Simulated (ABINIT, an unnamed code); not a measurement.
## WS2: heat capacity C_V against temperature, fitted and tested on a withheld row

System: WS2, 1 W and 2 S in the cell. Cell as run: a = 3.124, b = 3.124, c = 16.100 Å, angles 90.0, 90.0, 120.0°, 3 atoms. From the study “WS2 (P-6m2): from the cell to the phonon bands”.

Method: DFT LDA, scalar-relativistic, plane waves, PseudoDojo norm-conserving pseudopotentials (ABINIT 10.8.3). Settings shared by all rows: cutoff 29 Ha, 9×9×1 k-mesh, nonlocal form spherical harmonics, fixed occupations, 3×3×1 q-mesh, DOS mesh 17×17×1. These are harmonic frequencies at zero temperature: anharmonic shifts and linewidths and thermal expansion are left out. Spin-orbit coupling is left out, which can matter for the heavy elements here. A run in a second program is left out, since it treats the direction across the vacuum otherwise.

Harmonic thermodynamic functions per atom, summed over the density of states scaled to three modes an atom; melting is ignored.

The table, with one value held back:

```tsv
temperature (K)	heat capacity C_V (J/mol-atom/K)
0	0.00
50	3.28
100	8.77
200	17.39
300	21.01
400	22.59
500	23.39
600	23.85
700	24.13
800	24.32
900	24.45
1000	?
```

Q: Choose a law, fit it, and give the withheld heat capacity C_V (temperature = 1000 K).

**Law.** At high temperature the harmonic heat capacity approaches 3R as C_V = 3R (1 − Θ²/20T² + b/T⁴), a parabola in 1/T², with Θ the second-moment Debye temperature. Only rows above 0.85 × 3R are used. In symbols, C_V = c0 + c1 w + c2 w², w = 10⁴/T², with heat capacity C_V in J/mol-atom/K.

**Fit.** Least squares on 6 rows gives c0 = 24.9492, c1 = -41.1442 and c2 = 54.3429.

```tsv
temperature (K)	w	computed	fit	computed − fit
400	0.0625	22.59	22.590	0.000
500	0.04	23.39	23.390	0.000
600	0.027778	23.85	23.848	0.002
700	0.020408	24.13	24.132	-0.002
800	0.015625	24.32	24.320	0.000
900	0.012346	24.45	24.450	0.000
```

The intercept, 24.95, stands against 3R = 24.94 J/(mol K). From the linear term, Θ = √(−20 × 10⁴ c1 / c0) = 574 K.

**Prediction.** At temperature = 1000 K, w = 0.01, so the law predicts 24.543 J/mol-atom/K. The computed value is 24.54 J/mol-atom/K, within one unit of its last digit of the prediction. The row lies beyond the fitted rows, so this is an extrapolation. The miss is of the size of the rounding of the printed values.

Measured cost of this study's runs, whether or not they are used above (ABINIT, LDA, WS2, 3 atoms, k-mesh 9×9×1, cutoff 29 Ha), on shared hosts:

| run | q-mesh | hardware | wall time |
| --- | --- | --- | --- |
| single point | – | 8 MPI ranks of AMD EPYC 9R45 (Zen 5) | 13 s |
| phonons by linear response | 3×3×1 | 8 MPI ranks of AMD EPYC 9R45 (Zen 5) | 5.1 min |
| phonon density of states | 3×3×1 | 1 thread of AMD EPYC 9R45 (Zen 5) | 0.62 s |

Each time is that of one step. Some steps read the files of earlier runs, which need not all be listed here.

[Host names and launcher messages were left out of these logs when they were recorded.]

[Logs are printed without paths, hosts, clocks, repeated set-up lines and the standing remarks that a program may print on its own settings, such as how far it seeks lower states.]

[Hosts, paths, dates, database ids (printed as entryN), source tags and the programs' standing remarks are cut or masked in the printed files.]
